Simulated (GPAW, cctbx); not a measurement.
# Reading charge transfer from structure factors

TeW, Pm-3m (no. 221), a = 3.3330 Å, b = 3.3330 Å, c = 3.3330 Å, α = 90.00°, β = 90.00°, γ = 90.00°.

| atom | mult. | x | y | z |
| --- | --- | --- | --- | --- |
| W1 | 1 | 1/2 | 1/2 | 1/2 |
| Te1 | 1 | 0 | 0 | 0 |

The cell comes from substitution in a known structure type and wasn't matched to any measured phase.

Absolute values of the static structure factors of the conventional cell from DFT (PBE, GPAW) against free spherical atoms, in electrons:

```csv
hkl,d (Å),free atoms,crystal
010,3.333,21.24,21.34
011,2.357,102.45,102.31
111,1.924,20.00,19.89
020,1.667,91.53,91.42
021,1.491,18.79,18.82
121,1.361,83.98,84.06
022,1.178,78.13,78.20
122,1.111,16.93,16.88
030,1.111,16.93,16.90
031,1.054,73.39,73.38
```

**Question.** Which way does charge move, and which reflections show it best?

Project each element's phase sum on the total phase. At low angle |F| should rise if density moves to atoms that scatter in phase and fall if it moves to atoms that scatter against it.

| hkl | W in phase | Te in phase | change (e) | (%) |
| --- | --- | --- | --- | --- |
| 010 | +1.0 | -1.0 | +0.10 | +0.5 |
| 011 | +1.0 | +1.0 | -0.14 | -0.1 |
| 111 | +1.0 | -1.0 | -0.11 | -0.6 |
| 020 | +1.0 | +1.0 | -0.11 | -0.1 |
| 021 | +1.0 | -1.0 | +0.02 | +0.1 |
| 121 | +1.0 | +1.0 | +0.08 | +0.1 |
| 022 | +1.0 | +1.0 | +0.07 | +0.1 |
| 122 | +1.0 | -1.0 | -0.05 | -0.3 |

Low-angle reflections that set elements apart and change by more than 0.05 e: 010 and 111. The real-space density gives Voronoi charges W -0.11, Te +0.11 e. The signs that these charges predict hold for 010 and fail for 111, so the simple rule can't give the direction here. The reflections see the density near the nuclei and the atoms' change of size and shape; Voronoi cells count what crosses the midplanes.

Run times and hardware (TeW), on shared hosts:

| program | run | level | atoms | k-mesh | cutoff | hardware | wall time |
| --- | --- | --- | --- | --- | --- | --- | --- |
| GPAW | relaxation | PBE | 2 | 5×5×5 | 570 eV | 4 MPI ranks of Arm Neoverse V1 | 15 s |
| GPAW | SCF and density | PBE | 2 | 7×7×7 | 450 eV | 4 MPI ranks of Arm Neoverse V1 | 5.3 s |
| cctbx | structure factors | – | – | – | – | 1 thread of Arm Neoverse V1 | 0.25 s |

Each time is that of one step. Some steps read the files of earlier runs, which need not all be listed here.

[Outputs are excerpts: Python notices, other lines and further rows are left out; steps that failed or that the build refused (PBEsol, TPSS) are not shown.]

[Logs are printed without paths, hosts, clocks, repeated set-up lines and the standing remarks that a program may print on its own settings, such as how far it seeks lower states.]
